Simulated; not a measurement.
# F-CC-F chair monolayer in a perpendicular field

Wanted: the out-of-plane response of the F-CC-F chair monolayer. A positive field points along +c.

Main program and level: unnamed code; plane-wave DFT, PBE-D3(BJ), built-in PAW.

This is a report of a sequence of runs, with most program output left out.

## 1. Starting point

The cell holds 4 atoms: 2 F and 2 C. Cell: a = 2.508 Å, b = 2.508 Å, c = 37.367 Å, α = 90.0°, β = 90.0°, γ = 120.0°. Vacuum lies along c.

## 2. Relaxation

The starting cell is a guess, so the in-plane lattice and the atoms are relaxed first, with the slab cut off from its images along the normal.

File input.yaml:

```yaml
crystal:
  lattice:
    - [2.508, 0.0, 0.0]
    - [-1.254, 2.1719917127, 0.0]
    - [0.0, 0.0, 37.3666666664]
  atoms:
    - { symbol: F, position: [0.6666666667, 0.3333333333, 0.4576271186] }
    - { symbol: C, position: [0.6666666667, 0.3333333333, 0.493220339] }
    - { symbol: C, position: [0.3333333333, 0.6666666667, 0.506779661] }
    - { symbol: F, position: [0.3333333333, 0.6666666667, 0.5423728814] }
  periodic: [true, true, false]
kpoints:
  mp_grid: { grid: [18, 18, 1] }
hamiltonian:
  xc: pbe
  dispersion: d3bj
scf:
  occupations: { method: fermi_dirac, width: 0.05 }
  convergence: { dr2_threshold: 1.0e-09 }
relax:
  f_tol: 0.004
  max_steps: 90
  cell: {}
output:
  write_potential: true
  write_density: true
  volumetric_format: npy
```

Command:

```sh
dft run input.yaml --threads 2 --pin off --max-ram 3072MiB --backend cpu --events-out ev --progress --plain --runs-dir out
```

Run time: 87 s. Hardware: 2 threads of Intel Xeon at 2.50GHz (Skylake/Cascade Lake), shared host; peak memory 0.53 GiB; 2.7 min of CPU time.

Relaxation path:

```tsv
step	energy less that of the first step (eV)	largest force component (eV/Å)	volume (Å³)
1	0.0000	1.7563	203.55
2	-0.1436	0.8167	211.93
3	-0.1690	0.1275	216.27
4	-0.1684	0.0285	217.13
5	-0.1688	0.0250	216.84
6	-0.1687	0.0003	216.91
7*	-0.1954	0.0063	216.91
8	-0.1949	0.0009	218.25
9	-0.1947	0.0009	218.43
10*	-0.1966	0.0014	218.43
```

Relaxation steps marked * repeat the geometry before them on a plane-wave basis chosen anew for their cell, so energy and pressure can jump there.

The run keeps the 12 symmetry operations that it works with, so distortions that break them were not tested.

```tsv
cell as run	before	after	change
a (Å)	2.508	2.598	+3.6 %
b (Å)	2.508	2.598	+3.6 %
```

The atoms that moved most (Å, along periodic axes as changes of fractional coordinates times the final cell, across vacuum about the mean position):

```tsv
atom	dx	dy	dz	length
F4	0.000	0.000	0.034	0.034
F1	0.000	0.000	-0.034	0.034
C3	0.000	0.000	-0.007	0.007
C2	0.000	0.000	0.007	0.007
```

The relaxed structure:

```xyz
4
Lattice="2.5981 0.0000 0.0000 -1.2990 2.2500 0.0000 0.0000 0.0000 37.3667" Properties=species:S:1:pos:R:3
F     1.2990    0.7500   17.0658
C     1.2990    0.7500   18.4372
C     0.0000    1.5000   18.9294
F     0.0000    1.5000   20.3009
```

Numbers from this step:

```
gap on the k-mesh : 3.203 eV
```

The lattice constant a goes from 2.508 to 2.598 Å.

## 3. Single point, field 0, start network

A sawtooth potential applies the field, turning back in the middle of the vacuum. With the dipole correction the typed value is the field outside the slab. The induced dipole is small, so the SCF threshold is tight.

The cell differs from the one that the last finished run ended in (c 37.367 → 21.235 Å).

File input.yaml:

```yaml
crystal:
  lattice:
    - [2.5980588121, 0.0, 0.0]
    - [-1.2990294061, 2.2499849318, 0.0]
    - [0.0, 0.0, 21.235109643]
  atoms:
    - { symbol: F, position: [0.6666666667, 0.3333333333, 0.4238263965] }
    - { symbol: C, position: [0.6666666667, 0.3333333333, 0.4884106871] }
    - { symbol: C, position: [0.3333333333, 0.6666666667, 0.5115893129] }
    - { symbol: F, position: [0.3333333333, 0.6666666667, 0.5761736035] }
kpoints:
  mp_grid: { grid: [24, 24, 1] }
  band_path:
    path: [[0, 0, 0], [0.5, 0, 0], [0.33333333, 0.33333333, 0], [0, 0, 0]]
    npoints: 16
hamiltonian:
  xc: pbe
  dispersion: d3bj
scf:
  occupations: { method: fermi_dirac, width: 0.02585 }
  convergence: { dr2_threshold: 1.0e-10 }
efield:
  axis: 3
  dipole_correction: true
  ramp_position: 0.97
  ramp_width: 0.06
  amplitude: 0
output:
  dos: { projected: true, e_range: [-6, 5] }
  write_potential: true
  write_density: true
  volumetric_format: npy
  elf: true
```

The job ended after 24 s (2 threads; peak memory 0.49 GiB).

Numbers from this step:

| Item | Value |
| --- | --- |
| dipole along the normal | -4.31e-7 e·Å |
| gap along the path | 3.203 eV |
| smallest direct gap along the path | 3.203 eV |
| ionisation energy, upper face | 7.694 eV |
| electron affinity, upper face | 4.491 eV |
| gap, the smaller of path and mesh | 3.203 eV |

Running mean over a fixed 2.5 Å (it still follows the layers) of the planar mean; the ramp of the sawtooth is left out. The electron's electrostatic potential energy less the Fermi level by z:

z (Å), electron's electrostatic potential energy less the Fermi level (eV) and a bar from the least value:
```
      3.0        6.1 ##############################
      3.5        6.1 ##############################
      4.0        6.1 ##############################
      4.5        6.1 ##############################
      5.0        6.1 ##############################
      5.5        6.1 ##############################
      6.0        6.1 ##############################
      6.5        6.1 ##############################
      7.0        6.0 ##############################
      7.5        5.0 ############################
      8.0        2.7 ########################
      8.5        0.8 #####################
      9.0       -2.3 ###############
      9.5       -7.4 ######
     10.0      -10.7 
     10.5      -10.4 #
     11.0      -10.8 
     11.5       -9.5 ##
     12.0       -4.6 ###########
     12.5       -0.4 ###################
     13.0        1.7 ######################
     13.5        4.0 ##########################
     14.0        5.8 #############################
     14.5        6.0 ##############################
     15.0        6.1 ##############################
     15.5        6.1 ##############################
     16.0        6.1 ##############################
     16.5        6.1 ##############################
     17.0        6.1 ##############################
     17.5        6.1 ##############################
     18.0        6.1 ##############################
```

The density of states has structure finer than the step of the table below, so its rows give means over 0.25 eV, whole bins alone (the curve runs from -6 to 3.57 eV). Peaks (eV: height): -5.560: 8.64, -5.170: 5.65, -3.050: 2.36.

Density of states against energy, zero at the Fermi level of the run, which the smearing sets inside the gap; means over each step:

```tsv
energy (eV)	density of states (states/eV a cell)
-5.75	1.51
-5.50	4.86
-5.25	4.30
-5.00	3.44
-4.75	2.05
-4.50	0.939
-4.25	0.943
-4.00	0.961
-3.75	1.01
-3.50	1.11
-3.25	1.34
-3.00	1.66
-2.75	1.00
-2.50	0.754
-2.25	0.599
-2.00	0.496
-1.75	0.389
-1.50	0.00685
-1.25	0
-1.00	0
-0.75	0
-0.50	0
-0.25	0
0.00	0
0.25	0
0.50	0
0.75	0
1.00	0
1.25	0
1.50	0.00679
1.75	0.135
2.00	0.164
2.25	0.197
2.50	0.236
2.75	0.285
3.00	0.346
3.25	0.433
```

Projected DOS per atom over height of the atomic layer and energy from the Fermi level. Layers: F C C F from below.

Ten even steps from '0' (0.00 states/eV) to '9' (1.91 states/eV), each cell a mean:
```
0000
0000
0000
0000
0000
0000
0000
0000
0000
0000
0000
0000
0000
0000
1001
2112
2002
1001
2002
7007
9009
5005
```
Columns: height of the atomic layer (Å) from 9 to 12.2 (not evenly spaced); rows upwards: energy from the Fermi level (eV) from -5.96 to 3.58.

Electronic bands along the path, in eV, zero at the Fermi level of the run, which the smearing sets inside the gap:

```tsv
point	band 8	band 9	band 10	band 11	band 12	band 13	band 14	band 15
Γ	-4.72	-4.72	-1.62	-1.62	1.59	5.75	5.79	5.79
halfway	-5.56	-4.94	-4.09	-2.52	3.22	6.19	7.48	7.88
M	-6.24	-5.70	-5.19	-3.04	3.84	7.17	7.37	11.11
halfway	-6.42	-5.52	-5.32	-3.80	5.78	7.55	7.97	10.21
K	-6.66	-5.28	-5.28	-4.62	7.34	7.34	9.36	10.90
halfway	-5.47	-5.46	-4.11	-3.13	4.05	7.20	8.07	8.08
Γ	-4.72	-4.72	-1.62	-1.62	1.59	5.75	5.79	5.79
```

ELF in the ca plane at fractional y = 0.333, with atoms of F and C within 0.2 Å of it. It is the smooth field of the valence electrons, not physical close to the nuclei.

Ten even steps from '0' (0.00) to '9' (0.82), each cell a mean:
```
00000000000000000269984699511321000000000000
00000000000000000379887447400000000000000000
00000000000000000389678314400000000000000000
00000000000000000379987568510110000000000000
00000000000000000159973699512441000000000000
00000000000000000013321488425874100000000000
00000000000000000000000367436985100000000000
00000000000000000024531488525873100000000000
```
Columns run along c (16.0 Å, from fractional 0.08 to 0.83 of the cell), rows up along a (2.6 Å). Atoms in or near the plane, at fractional coordinates: F at (0.42, 0.67), C at (0.49, 0.67).

Electrostatic potential energy in the ca plane at fractional y = 0.333, with atoms of F and C within 0.2 Å of it. With pseudopotentials it is smooth inside the atoms' cores, unlike the true potential.

Ten even steps from '0' (-44 eV) to '9' (3 eV), each cell a mean:
```
99999999999999999997457435789999999999999999
99999999999999999982013002789999999999999999
99999999999999999970001000689999999999999999
99999999999999999993024103789999999999999999
99999999999999999998677646789999999999999999
99999999999999999999998876788899999999999999
99999999999999999999998876788899999999999999
99999999999999999999998777788999999999999999
```
Columns run along c (16.0 Å, from fractional 0.08 to 0.83 of the cell; values clipped at the 3rd and 97th percentile), rows up along a (2.6 Å). Atoms in or near the plane, at fractional coordinates: F at (0.42, 0.67), C at (0.49, 0.67).

Valence density in the ca plane at fractional y = 0.333, with atoms of F and C within 0.2 Å of it. It is the smooth field of the valence electrons, not physical close to the nuclei.

Ten steps, logarithmic in the rise over the least value, from '0' (0 e/Å³) to '9' (12 e/Å³), each cell a mean:
```
00000000000000000025654454321210000000000000
00000000000000000137975555311100000000000000
00000000000000000148986555310000000000000000
00000000000000000137875555311110000000000000
00000000000000000024543454322220000000000000
00000000000000000001222244323431000000000000
00000000000000000001111234333431000000000000
00000000000000000012222344323321000000000000
```
Columns run along c (16.0 Å, from fractional 0.08 to 0.83 of the cell), rows up along a (2.6 Å). Atoms in or near the plane, at fractional coordinates: F at (0.42, 0.67), C at (0.49, 0.67).

The gap is 3.20 eV, with the valence edge 7.69 eV and the conduction edge 4.49 eV under the upper vacuum level.

## 4. Atoms held, field 0.1 V/Å

input.yaml: that of step 3 with these lines changed.

```diff
@@ -24,7 +24,6 @@
   dipole_correction: true
-  ramp_position: 0.97
-  ramp_width: 0.06
-  amplitude: 0
+  ramp_position: 0.9294
+  ramp_width: 0.1413
+  amplitude: 0.1
 output:
-  dos: { projected: true, e_range: [-6, 5] }
   write_potential: true
@@ -32,2 +31 @@
   volumetric_format: npy
-  elf: true
```

Elapsed: 26 s, on 2 threads; peak memory 0.46 GiB; 50 s of CPU time.

The dipole is 0.0112 e·Å, and the gap 3.203 eV.

## 5. Single point, field -0.1 V/Å

input.yaml: that of step 4 with these lines changed.

```diff
@@ -26,3 +26,3 @@
   ramp_width: 0.1413
-  amplitude: 0.1
+  amplitude: -0.1
 output:
```

Run time: 26 s. Hardware: 2 threads; peak memory 0.46 GiB; 51 s of CPU time.

The dipole is -0.0112 e·Å, and the gap 3.203 eV.

## 6. Response, atoms held

This step: plane-wave DFT, PBE-D3(BJ), built-in PAW; response to a field along the normal, atoms held.

The dipoles give the slope, and the difference of two potentials shows where the field is screened.

Numbers from this step:

```
equivalent conductor thickness p/(ε₀AE) : 3.453 Å
distance between the outer atoms        : 3.235 Å
```

Dipole of the cell against applied field:

```tsv
applied field (V/Å)	dipole of the cell (e·Å)
-0.1000	-0.0112
0.0000	-4.3e-7
0.1000	0.0112
```

Local field over the applied field, running mean. From the potentials at -0.1 and 0.1 V/Å; running mean over 2.5 Å. The local field over applied field by z:

```tsv
z (Å)	local field over applied field
4.5	1.000
5.0	1.000
5.5	1.000
6.0	0.998
6.5	0.991
7.0	0.962
7.5	0.873
8.0	0.735
8.5	0.588
9.0	0.451
9.5	0.297
10.0	0.227
10.5	0.220
11.0	0.223
11.5	0.246
12.0	0.378
12.5	0.524
13.0	0.665
13.5	0.810
14.0	0.930
14.5	0.982
15.0	0.996
15.5	0.999
16.0	1.000
16.5	1.000
17.0	1.000
```

Electrons, planar mean, per unit field. Table of induced electron density by z:

```tsv
z (Å)	induced electron density (e/Å³ per V/Å)
4.13	-4.1e-7
4.42	-4.0e-7
4.87	5.1e-7
5.16	6.6e-7
5.60	6.0e-7
5.90	2.3e-6
6.19	7.3e-6
6.64	3.4e-5
6.93	8.9e-5
7.23	2.3e-4
7.67	8.4e-4
7.96	0.00187
8.41	0.00435
8.70	0.00380
9.00	5.0e-5
9.44	1.3e-4
9.73	-0.00119
10.03	6.5e-4
10.47	0.00345
10.77	-0.00345
11.21	-6.5e-4
11.50	0.00119
11.80	-1.3e-4
12.24	-5.0e-5
12.53	-0.00380
12.83	-0.00435
13.27	-0.00187
13.57	-8.4e-4
14.01	-2.3e-4
14.30	-8.9e-5
14.60	-3.4e-5
15.04	-7.3e-6
15.34	-2.3e-6
15.63	-6.0e-7
16.07	-6.6e-7
16.37	-5.1e-7
16.81	4.0e-7
17.11	4.1e-7
```

The smaller of the gaps on the path and on the k-mesh, counted as 0 under 0.03 eV; in a wide-gap layer a fall can come from a state in the tilted vacuum. The gap stays at 3.20 eV for applied field from -0.1 to 0.1 V/Å.

By hand: between -0.1 and 0.1 V/Å the dipole changes by 0.02231 e·Å, a slope of 0.1115 e·Å²/V. A perfect conductor of thickness t has p = ε₀AEt, so t = 180.95 × 0.1115 / 5.846 = 3.45 Å (e/ε₀ = 180.95 V·Å, A in Å²).

The induced dipole is that of a conductor 3.45 Å thick.

## 7. Results

| Quantity | Value |
| --- | --- |
| gap without field | 3.20 eV |
| ionisation energy, upper face | 7.69 eV |
| electron affinity, upper face | 4.49 eV |
| equivalent conductor thickness, atoms held | 3.45 Å |

**Reading.** The induced dipole equals that of a perfect conductor 3.45 Å thick, while the outer atoms lie 3.24 Å apart; an out-of-plane ε follows only once a thickness t is chosen, by 1 − 1/ε = 3.45 Å / t. The gap stays within 0.01 eV of 3.20 eV over the fields run, up to 0.1 V/Å in size. Semilocal functionals give gaps that are too small, and excitons are not included.

[Logs are printed without paths, hosts, clocks, repeated set-up lines and the standing remarks that a program may print on its own settings, such as how far it seeks lower states.]

[Hosts, paths, dates, database ids (printed as entryN), source tags and the programs' standing remarks are cut or masked in the printed files.]

[Maps of the electrostatic potential energy from the program leave out the sawtooth potential of an applied field or a dipole correction, so their vacuum need not be flat; planar profiles and work functions include it.]

[The density of states shown here was stored with 400 of the rows of the run's finer table, so its peaks can read low, often by over a quarter, or be missed, and its means over a window can be off by a tenth or more.]
